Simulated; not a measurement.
## Magnetic state of 1 ML V on W(110), 3 substrate layers from several starts

Does 1 ML V on W(110), 3 substrate layers prefer parallel or opposed moments?

Main program and level: unnamed code; r²SCAN; plane-wave spin-polarised DFT, collinear, default PAW files, self-consistent single point.

## 1. Set-up

The cell holds 4 atoms: 3 W and 1 V. Its edges and angles: a = 2.741 Å, b = 2.741 Å, c = 20.676 Å, α = 90.0°, β = 90.0°, γ = 109.5°. pseudomorphic film on a typed substrate lattice, hard-sphere layer spacings, unrelaxed, 14 A of vacuum. Vacuum lies along c.

As a file:

```cif
data_structure
_symmetry_space_group_name_H-M 'P 1'
_symmetry_Int_Tables_number 1
_cell_length_a 2.7407
_cell_length_b 2.7407
_cell_length_c 20.6760
_cell_angle_alpha 90.000
_cell_angle_beta 90.000
_cell_angle_gamma 109.471
_cell_volume 146.42
loop_
_atom_site_label
_atom_site_type_symbol
_atom_site_fract_x
_atom_site_fract_y
_atom_site_fract_z
_atom_site_occupancy
W1 W 0.00000 0.00000 0.33856 1
W2 W 0.50000 0.50000 0.44679 1
W3 W 0.00000 0.00000 0.55502 1
V4 V 0.50000 0.50000 0.66144 1
```

## 2. Run 1 (ferro ++++)

The density is converged from the given moments; the state reached depends on that start.

All moments start parallel, the simplest order.

Input file input.yaml:

```yaml
crystal:
  lattice:
    - [1.582345, -2.237774, 0.0]
    - [1.582345, 2.237774, 0.0]
    - [0.0, 0.0, 20.676044]
  atoms:
    - { symbol: W, position: [0.0, 0.0, 0.338556], spin: 1.0 }
    - { symbol: W, position: [0.5, 0.5, 0.446786], spin: 1.0 }
    - { symbol: W, position: [0.0, 0.0, 0.555017], spin: 1.0 }
    - { symbol: V, position: [0.5, 0.5, 0.661444], spin: 1.5 }
magnetization:
  spin_polarized: true
kpoints:
  mp_grid: { grid: [14, 14, 1] }
hamiltonian:
  xc: r2scan
scf:
  occupations: { method: fermi_dirac, width: 0.1 }
  lower_state_search: "off"
checkpoint:
  write: ground.run
  compress: false
  write_wavefunctions: false
  write_every: 100000
```

The run is started by

```bash
$ dft run input.yaml --threads 4 --pin off --max-ram 8192MiB --backend cpu --events-out ev --progress --plain --runs-dir out
```

Numbers of over 12 decimals in the logs are rounded to 6 here.

The log of the run:

```text
Engine: dft, aarch64-unknown-linux-gnu
Pseudopotentials: kind: paw
Pseudopotential: W, paw, valence charge 14, recommended cutoff 500 eV (meta_gga), W.paw
Pseudopotential: V, paw, valence charge 13, recommended cutoff 500 eV (meta_gga), V.paw
Functional definition: r2SCAN
  parameter k0 = 0.174
  parameter k1 = 0.065
  parameter a1 = 4.9479
  exchange = r2scan_x(k0 = k0, k1 = k1, a1 = a1)
  correlation = r2scan_c
Crystal: 4 atoms, lattice volume = 146.425 Å³
Basis set: ecut = 500 eV, 3655 PW (Γ), exchange–correlation on 80×80×640 points (64 copies of the dense FFT grid, shifted against one another)
Bands: 36, of which v1, the nominal top of the filled ones, is band 28 counted from 1 (27 counted from 0)
Symmetry: 4 space group operations
Space group: Cmm2 (ITA 35), of the structure as read, at distance tolerance 5.3e-5 Å
Magnetic group: BNS 35.165 (UNI 263), of the structure as read, at distance tolerance 5.3e-5 Å
k-points: 57 of 196
Non-local potential: W, projectors of the file, l = 0: 3, l = 1: 2, l = 2: 2, l = 3: 1
Non-local potential: V, projectors of the file, l = 0: 3, l = 1: 2, l = 2: 3, l = 3: 1
PAW form: soft (Blöchl's): semilocal exchange-correlation on the pseudo side does not see the compensation charge
PAW frozen core: W, regenerated for the run's functional (the file was generated under x = pbe(κ = 0.804, μ = 0.219515), c = pbe(β = 0.066725))
PAW frozen core: V, regenerated for the run's functional (the file was generated under x = pbe(κ = 0.804, μ = 0.219515), c = pbe(β = 0.066725))
PAW one-centre angular grid: W, 590 points (default); XC on 160 Gauss nodes
PAW one-centre angular grid: V, 590 points (default); XC on 160 Gauss nodes
Initial density: superposition of atomic densities (neutral atoms: chi_scale 0, normalization atom)
Starting moments: Σ|m| = 4.5 μB on 4 of 4 sites
Initial wavefunctions: pseudopotential atomic-orbital guess
Functional: x = r2scan, c = r2scan; τ floored in thin density (d = 2e-4 eV/Å³)
SCF iter   1: F=-34092.364700 eV  HF=-34106.659836 eV  |F-HF|=1.43e1  |Δ(HF+E_count)|=         —  Δρ=4.34e-2 (↑4.34e-2 ↓3.07e-2)  dr2=1.70e1  dr2_τ=1.59e-1  dr2_m=1.24e0  M=1.633 μB ∫|m|=1.644 μB  β_m=0.30  ethr=3.10e-3  ⟨swp⟩=8.1  Hψ=19969  notcnv=0
preconditioner: auto → LDOS  [metal: Δε(μ)=0.030 eV  Ē_g=5.218 eV  σ=0.100 eV  W_gap=0.08  n_scr=14 (ndim 8)  ℏωp=14.7 eV  f_vac=0.479  D(μ)=3.88/eV (n_scr^D=14)]
spin=Collinear: LDOS preconditioning applied to the charge; magnetization (m = ρ↑ − ρ↓) channel mixes plain (no charge-response kernel on spin).
SCF iter   2: F=-34101.637284 eV  HF=-34105.821999 eV  |F-HF|=4.18e0  |Δ(HF+E_count)|=   8.38e-1  Δρ=2.88e-2 (↑2.88e-2 ↓2.31e-2)  dr2=5.65e0  dr2_τ=2.42e-2  dr2_m=6.59e-1  M=1.518 μB ∫|m|=1.554 μB  β_m=0.30  ethr=3.10e-3  ⟨swp⟩=2.5  Hψ=8196  notcnv=0  defer=6  κ⁻¹=1.0e0(r=1)
SCF iter   3: F=-34105.969251 eV  HF=-34105.735272 eV  |F-HF|=2.34e-1  |Δ(HF+E_count)|=   8.67e-2  Δρ=1.85e-2 (↑1.60e-2 ↓1.85e-2)  dr2=2.16e-1  dr2_τ=1.38e-2  dr2_m=3.56e-1  M=1.387 μB ∫|m|=1.475 μB  β_m=0.30  ethr=3.10e-3  ⟨swp⟩=3.7  Hψ=9704  notcnv=0  defer=5  κ⁻¹=7.1e-3(r=2)
SCF iter   4: F=-34106.082826 eV  HF=-34105.920430 eV  |F-HF|=1.62e-1  |Δ(HF+E_count)|=   1.85e-1  Δρ=1.31e-2 (↑1.21e-2 ↓1.31e-2)  dr2=3.21e-2  dr2_τ=3.74e-3  dr2_m=2.04e-1  M=1.280 μB ∫|m|=1.416 μB  β_m=0.30  ethr=3.93e-4  ⟨swp⟩=2.6  Hψ=7323  notcnv=0  defer=6  κ⁻¹=1.5e-3(r=3)
SCF iter   5: F=-34106.100693 eV  HF=-34106.013181 eV  |F-HF|=8.75e-2  |Δ(HF+E_count)|=   9.28e-2  Δρ=9.44e-3 (↑9.35e-3 ↓9.44e-3)  dr2=1.22e-2  dr2_τ=1.94e-3  dr2_m=1.16e-1  M=1.215 μB ∫|m|=1.390 μB  β_m=0.30  ethr=5.84e-5  ⟨swp⟩=2.3  Hψ=6769  notcnv=0  defer=6  κ⁻¹=3.6e-4(r=4)
SCF iter   6: F=-34106.110153 eV  HF=-34106.062802 eV  |F-HF|=4.74e-2  |Δ(HF+E_count)|=   4.96e-2  Δρ=7.02e-3 (↑7.02e-3 ↓6.93e-3)  dr2=2.48e-3  dr2_τ=1.06e-3  dr2_m=6.49e-2  M=1.170 μB ∫|m|=1.374 μB  β_m=0.30  ethr=2.22e-5  ⟨swp⟩=2.8  Hψ=7985  notcnv=0  defer=5  κ⁻¹=2.3e-5(r=5)
SCF iter   7: F=-34106.116183 eV  HF=-34106.087976 eV  |F-HF|=2.82e-2  |Δ(HF+E_count)|=   2.52e-2  Δρ=5.26e-3 (↑5.26e-3 ↓5.19e-3)  dr2=7.78e-4  dr2_τ=5.74e-4  dr2_m=3.66e-2  M=1.142 μB ∫|m|=1.369 μB  β_m=0.98  ethr=4.51e-6  ⟨swp⟩=2.3  Hψ=7570  notcnv=0  defer=5
Mixer restart at iter 7: flushing history
spin-set hold released at iteration 7 (site moments contracting): the magnetisation degrees of freedom join the quasi-Newton model from the next iteration; the mixer history was flushed
SCF iter   8: F=-34106.120450 eV  HF=-34106.119047 eV  |F-HF|=1.40e-3  |Δ(HF+E_count)|=   3.11e-2  Δρ=1.08e-3 (↑8.96e-4 ↓1.08e-3)  dr2=4.42e-3  dr2_τ=1.18e-4  dr2_m=1.23e-3  M=1.101 μB ∫|m|=1.414 μB  β_m=1.20  ethr=1.41e-6  ⟨swp⟩=3.1  Hψ=9120  notcnv=0  defer=5  κ⁻¹=1.0e0(r=1)
SCF iter   9: F=-34106.116853 eV  HF=-34106.123565 eV  |F-HF|=6.71e-3  |Δ(HF+E_count)|=   4.52e-3  Δρ=7.66e-4 (↑3.66e-4 ↓7.66e-4)  dr2=1.10e-2  dr2_τ=2.66e-5  dr2_m=3.67e-4  M=1.118 μB ∫|m|=1.462 μB  β_m=1.20  ethr=1.41e-6  ⟨swp⟩=3.0  Hψ=8290  notcnv=0  defer=5  κ⁻¹=3.4e-2(r=2)
[...]
SCF iter  15: F=-34106.129076 eV  HF=-34106.129070 eV  |F-HF|=5.99e-6  |Δ(HF+E_count)|=   3.14e-5  Δρ=2.89e-5 (↑2.89e-5 ↓1.71e-5)  dr2=4.13e-6  dr2_τ=3.83e-8  dr2_m=3.37e-7  M=1.203 μB ∫|m|=1.577 μB  β_m=1.20  ethr=6.05e-8  ⟨swp⟩=2.4  Hψ=6330  notcnv=0  defer=4  κ⁻¹=5.1e-5(r=8)
SCF iter  16: F=-34106.129079 eV  HF=-34106.129074 eV  |F-HF|=5.57e-6  |Δ(HF+E_count)|=   3.35e-6  Δρ=1.69e-5 (↑1.69e-5 ↓1.32e-5)  dr2=7.72e-7  dr2_τ=1.31e-8  dr2_m=1.61e-7  M=1.206 μB ∫|m|=1.580 μB  β_m=1.20  ethr=7.50e-9  ⟨swp⟩=3.0  Hψ=7185  notcnv=0  defer=4  κ⁻¹=3.4e-5(r=8)
SCF iter  17: F=-34106.129082 eV  HF=-34106.129079 eV  |F-HF|=2.48e-6  |Δ(HF+E_count)|=   5.44e-6  Δρ=1.20e-5 (↑1.10e-5 ↓1.20e-5)  dr2=3.01e-7  dr2_τ=6.92e-9  dr2_m=1.48e-7  M=1.207 μB ∫|m|=1.581 μB  β_m=1.20  ethr=1.40e-9  ⟨swp⟩=3.0  Hψ=7807  notcnv=0  defer=4  κ⁻¹=1.0e-5(r=8)
SCF iter  18: F=-34106.129083 eV  HF=-34106.129081 eV  |F-HF|=1.95e-6  |Δ(HF+E_count)|=   1.45e-6  Δρ=1.11e-5 (↑9.73e-6 ↓1.11e-5)  dr2=9.11e-8  dr2_τ=5.61e-9  dr2_m=1.31e-7  M=1.207 μB ∫|m|=1.581 μB  β_m=1.20  ethr=1.82e-10  ⟨swp⟩=1.6  Hψ=11997  notcnv=0  κ⁻¹=1.3e-6(r=8)
SCF iter  19: F=-34106.129083 eV  HF=-34106.129082 eV  |F-HF|=1.31e-6  |Δ(HF+E_count)|=   1.20e-6  Δρ=1.08e-5 (↑9.18e-6 ↓1.08e-5)  dr2=1.27e-7  dr2_τ=5.26e-9  dr2_m=1.23e-7  M=1.208 μB ∫|m|=1.582 μB  β_m=1.20  ethr=1.66e-10  ⟨swp⟩=3.1  Hψ=8556  notcnv=0  κ⁻¹=6.0e-7(r=8)
SCF iter  20: F=-34106.129085 eV  HF=-34106.129084 eV  |F-HF|=6.16e-7  |Δ(HF+E_count)|=   2.02e-6  Δρ=7.48e-6 (↑7.48e-6 ↓6.84e-6)  dr2=1.71e-7  dr2_τ=2.56e-9  dr2_m=6.38e-8  M=1.209 μB ∫|m|=1.584 μB  β_m=1.20  ethr=1.66e-10  ⟨swp⟩=3.4  Hψ=8974  notcnv=0  defer=4  κ⁻¹=5.5e-6(r=8)
SCF iter  21: F=-34106.129085 eV  HF=-34106.129085 eV  |F-HF|=3.87e-7  |Δ(HF+E_count)|=   1.03e-6  Δρ=5.69e-6 (↑5.69e-6 ↓5.35e-6)  dr2=1.08e-7  dr2_τ=1.64e-9  dr2_m=3.75e-8  M=1.210 μB ∫|m|=1.586 μB  β_m=1.20  ethr=1.66e-10  ⟨swp⟩=3.2  Hψ=8187  notcnv=0  defer=4  κ⁻¹=1.7e-5(r=8)
SCF iter  22: F=-34106.129086 eV  HF=-34106.129086 eV  |F-HF|=2.23e-7  |Δ(HF+E_count)|=   9.40e-7  Δρ=4.41e-6 (↑4.41e-6 ↓3.94e-6)  dr2=1.83e-8  dr2_τ=8.81e-10  dr2_m=2.11e-8  M=1.212 μB ∫|m|=1.589 μB  β_m=1.20  ethr=1.66e-10  ⟨swp⟩=3.7  Hψ=9953  notcnv=0  κ⁻¹=3.4e-5(r=8)
SCF iter  23: F=-34106.129087 eV  HF=-34106.129087 eV  |F-HF|=8.20e-8  |Δ(HF+E_count)|=   6.67e-7  Δρ=2.23e-6 (↑2.23e-6 ↓2.09e-6)  dr2=5.40e-9  dr2_τ=2.41e-10  dr2_m=4.37e-9  M=1.214 μB ∫|m|=1.592 μB  β_m=1.20  ethr=3.32e-11  ⟨swp⟩=4.7  Hψ=12038  notcnv=0  κ⁻¹=2.5e-4(r=8)
SCF iter  24: F=-34106.129087 eV  HF=-34106.129087 eV  |F-HF|=2.60e-8  |Δ(HF+E_count)|=   1.52e-7  Δρ=7.84e-7 (↑6.98e-7 ↓7.84e-7)  dr2=1.47e-9  dr2_τ=3.28e-11  dr2_m=9.66e-11  M=1.216 μB ∫|m|=1.594 μB  ethr=9.81e-12  ⟨swp⟩=4.9  Hψ=12284  notcnv=0
SCF 1 converged in 24 iterations: F = -34106.129087 eV  dr2 = 1.47e-9
  greatest PAW one-centre occupation: 1.000 electrons in one spin orbital (limit 2), on the V atom at site 3 (counted from 0), in its partial waves of l = 1
this state was not tested for a lower state beside it, because the mixer in use, unlike msr1, does not test its closes by its own steps (another_mixer; see scf.mixing.algorithm and scf.lower_state_search)
SCF converged after 24 iterations
Magnetization: 1.2159 μB (28.1079 up, 26.8921 down)
Absolute magnetization: 1.5944 μB (∫|ρ↑−ρ↓|, with the PAW one-centre terms)
Spin contamination: 0.1498 ħ² per cell (⟨S²⟩ above its minimum at these occupations)
Per-site moments (μB) at R_I (Å): [(-0.017911, 1.130538), (-0.00470119, 1.130538), (-0.113692, 1.118017), (1.042723, 1.118017)]
Free energy (F): -34106.129087 eV
Harris-Foulkes:  -34106.129087 eV  (|F-HF|=2.60e-8)
Internal energy: -34106.027533 eV  (E = F + TS)
E sigma→0 (E₀):  -34106.078310 eV
Entropy (-TS):   -0.101554 eV (-25.389 meV/atom)
Fermi energy:    6.312411 eV
--- Per-component energies (eV) ---
  E_band       = -1254.230824
  E_kinetic    = 1678.274232
  E_local      = -47695.462162  (includes V_loc(G=0)·N_el)
  E_nonlocal   = -39.509519
  E_hartree    = 23155.501044
  E_xc         = -868.516009
  E_vxc        = -957.001332  (∫ρ·V_xc dr)
  E_paw        = -26900.863000  (= ΣΔE_a)
  E_vpaw       = -604.182858  (= ΣTr[D̂ρ^β])
  E_aug_tail   = 0.000031  (compensation charges beyond the density's cutoff)
  E_vtau       = 52.648218  (kinetic-family band-sum trace: ∫τ·v_τ [+ j·A + Jᵃ·Aᵃ] dr)
  E_ewald      = 16566.577478
  E_core_change = -2.029627  (= ΣΔE_core)
  E_smearing   = -0.101554  (= −TS)
  E_closure    = -0.000000  (closes the sum)
  Σ components = -34106.129087   (vs F -34106.129087, Δ=0.00e0)
```

Elapsed: 2.4 min, on 4 threads of Arm Neoverse N1, shared host; peak memory 1 GiB; 9.6 min of CPU time.

The column dr2 measures how far the density is from self-consistency, as an energy; F and HF (Harris–Foulkes) agree once it is small.

Site moment by atom:

```csv
atom,site moment (μB)
W1,-0.02
W2,0.00
W3,-0.11
V4,1.04
```

The run ends ferromagnetic, with moments up to 1.04 μB; some typed moments fell under 0.15 μB.

## 3. Order 2, typed as antiferro q=(1/2,1/2,0) +−−+−+−+

Wavevectors q are in fractions of the reciprocal vectors of the first cell as typed.

Opposed moments come next; the k mesh has the same density, so that energies compare.

This order needs a doubled cell of 8 atoms.

input.yaml, the sections that differ from step 2:

```yaml
crystal:
  lattice:
    - [3.16469, -4.475548, 0.0]
    - [3.16469, 0.0, 0.0]
    - [0.0, 0.0, 20.676044]
  atoms:
    - { symbol: W, position: [0.0, 0.0, 0.338556], spin: 1.0 }
    - { symbol: W, position: [0.5, 0.0, 0.338556], spin: -1.0 }
    - { symbol: W, position: [0.0, 0.5, 0.446786], spin: -1.0 }
    - { symbol: W, position: [0.5, 0.5, 0.446786], spin: 1.0 }
    - { symbol: W, position: [0.0, 0.0, 0.555017], spin: -1.0 }
    - { symbol: W, position: [0.5, 0.0, 0.555017], spin: 1.0 }
    - { symbol: V, position: [0.0, 0.5, 0.661444], spin: -1.5 }
    - { symbol: V, position: [0.5, 0.5, 0.661444], spin: 1.5 }
kpoints:
  mp_grid: { grid: [7, 14, 1] }
# magnetization, hamiltonian, scf, checkpoint: as in step 2
```

The log of the run:

```text
[...]
Crystal: 8 atoms, lattice volume = 292.850 Å³
Basis set: ecut = 500 eV, 7401 PW (Γ), exchange–correlation on 160×96×640 points (64 copies of the dense FFT grid, shifted against one another)
Bands: 72, of which v1, the nominal top of the filled ones, is band 55 counted from 1 (54 counted from 0)
Symmetry: 4 space group operations
[...]
k-points: 32 of 98
[...]
Starting moments: Σ|m| = 9 μB on 8 of 8 sites
Starting magnetic order: antiferromagnet; a translation exchanges its spin sublattices: spin-degenerate at every k-point
[...]
SCF iter   1: F=-68184.399424 eV  HF=-68213.939998 eV  |F-HF|=2.95e1  |Δ(HF+E_count)|=         —  Δρ=3.27e-2 (↑3.27e-2 ↓3.27e-2)  dr2=3.45e1  dr2_τ=2.52e-1  dr2_m=1.60e0  M=0.000 μB ∫|m|=4.403 μB  β_m=0.30  ethr=3.10e-3  ⟨swp⟩=8.8  Hψ=10710  notcnv=0  defer=2
[...]
SCF iter  25: F=-68212.544560 eV  HF=-68212.544560 eV  |F-HF|=3.16e-8  |Δ(HF+E_count)|=   8.15e-8  Δρ=2.31e-6 (↑2.31e-6 ↓2.31e-6)  dr2=7.04e-9  dr2_τ=2.38e-10  dr2_m=1.13e-8  M=0.000 μB ∫|m|=5.050 μB  ethr=4.84e-11  ⟨swp⟩=1.2  Hψ=7322  notcnv=0
SCF 1 converged in 25 iterations: F = -68212.544560 eV  dr2 = 7.04e-9
[...]
SCF converged after 25 iterations
Magnetization: 0.0000 μB (55.0000 up, 55.0000 down)
Absolute magnetization: 5.0524 μB (∫|ρ↑−ρ↓|, with the PAW one-centre terms)
[...]
Per-site moments (μB) at R_I (Å): [(-0.091713, 1.130538), (0.091713, 1.130538), (-0.00593854, 1.130538), (0.00593854, 1.130538), (0.183156, 1.118017), (-0.183156, 1.118017), (-1.804217, 1.118017), (1.804217, 1.118017)]
Free energy (F): -68212.544560 eV
[...]
Internal energy: -68212.389282 eV  (E = F + TS)
E sigma→0 (E₀):  -68212.466921 eV
Entropy (-TS):   -0.155277 eV (-19.410 meV/atom)
Fermi energy:    6.265810 eV
[...]
```

Wall time 3.4 min (4 threads); peak memory 1.9 GiB.

Site moment by atom:

```csv
atom,site moment (μB)
W1,-0.09
W2,0.09
W3,-0.01
W4,0.01
W5,0.18
W6,-0.18
V7,-1.80
V8,1.80
```

The run ends antiferromagnetic, with moments up to 1.80 μB; some typed moments turned over, 35.8 meV an atom below the first run in free energy.

## 4. Run 3 (antiferro q=(1/2,1/2,0) +−+−+−+−)

A self-consistent run from these starting moments shows which magnetic state they lead to.

This order needs a doubled cell of 8 atoms.

input.yaml, the sections that differ from step 3:

```yaml
crystal:
  lattice:
    - [3.16469, -4.475548, 0.0]
    - [3.16469, 0.0, 0.0]
    - [0.0, 0.0, 20.676044]
  atoms:
    - { symbol: W, position: [0.0, 0.0, 0.338556], spin: 1.0 }
    - { symbol: W, position: [0.5, 0.0, 0.338556], spin: -1.0 }
    - { symbol: W, position: [0.0, 0.5, 0.446786], spin: 1.0 }
    - { symbol: W, position: [0.5, 0.5, 0.446786], spin: -1.0 }
    - { symbol: W, position: [0.0, 0.0, 0.555017], spin: 1.0 }
    - { symbol: W, position: [0.5, 0.0, 0.555017], spin: -1.0 }
    - { symbol: V, position: [0.0, 0.5, 0.661444], spin: 1.5 }
    - { symbol: V, position: [0.5, 0.5, 0.661444], spin: -1.5 }
# magnetization, kpoints, hamiltonian, scf, checkpoint: as in step 3
```

The log of the run:

```text
[...]
Crystal: 8 atoms, lattice volume = 292.850 Å³
Basis set: ecut = 500 eV, 7401 PW (Γ), exchange–correlation on 160×96×640 points (64 copies of the dense FFT grid, shifted against one another)
Bands: 72, of which v1, the nominal top of the filled ones, is band 55 counted from 1 (54 counted from 0)
Symmetry: 4 space group operations
[...]
k-points: 32 of 98
[...]
Per-site moments (μB) at R_I (Å): [(0.092092, 1.130538), (-0.092092, 1.130538), (0.00577316, 1.130538), (-0.00577316, 1.130538), (-0.183042, 1.118017), (0.183042, 1.118017), (1.804196, 1.118017), (-1.804196, 1.118017)]
Free energy (F): -68212.544560 eV
[...]
Internal energy: -68212.389284 eV  (E = F + TS)
E sigma→0 (E₀):  -68212.466922 eV
Entropy (-TS):   -0.155276 eV (-19.410 meV/atom)
Fermi energy:    6.265796 eV
[...]
[key lines of the parts left out:]
SCF converged after 25 iterations
Magnetization: 0.0000 μB (55.0000 up, 55.0000 down)
```

The job ended after 3.3 min (4 threads; peak memory 1.9 GiB).

Site moment by atom:

```csv
atom,site moment (μB)
W1,0.09
W2,-0.09
W3,0.01
W4,-0.01
W5,-0.18
W6,0.18
V7,1.80
V8,-1.80
```

The run ends antiferromagnetic, with moments up to 1.80 μB; some typed moments turned over, 35.8 meV an atom below the first run in free energy.

[end of part 1 of 2]

[Logs and program files are shortened in this print: banners, set-up blocks, solver, clock and traceback lines can be left out without a mark of their own.]

[Logs are printed without paths, hosts, clocks, repeated set-up lines and the standing remarks that a program may print on its own settings, such as how far it seeks lower states.]

[Hosts, paths, dates, database ids (printed as entryN), source tags and the programs' standing remarks are cut or masked in the printed files.]

[Where a cell is said to come from a database of computed structures, the database is the Materials Project.]
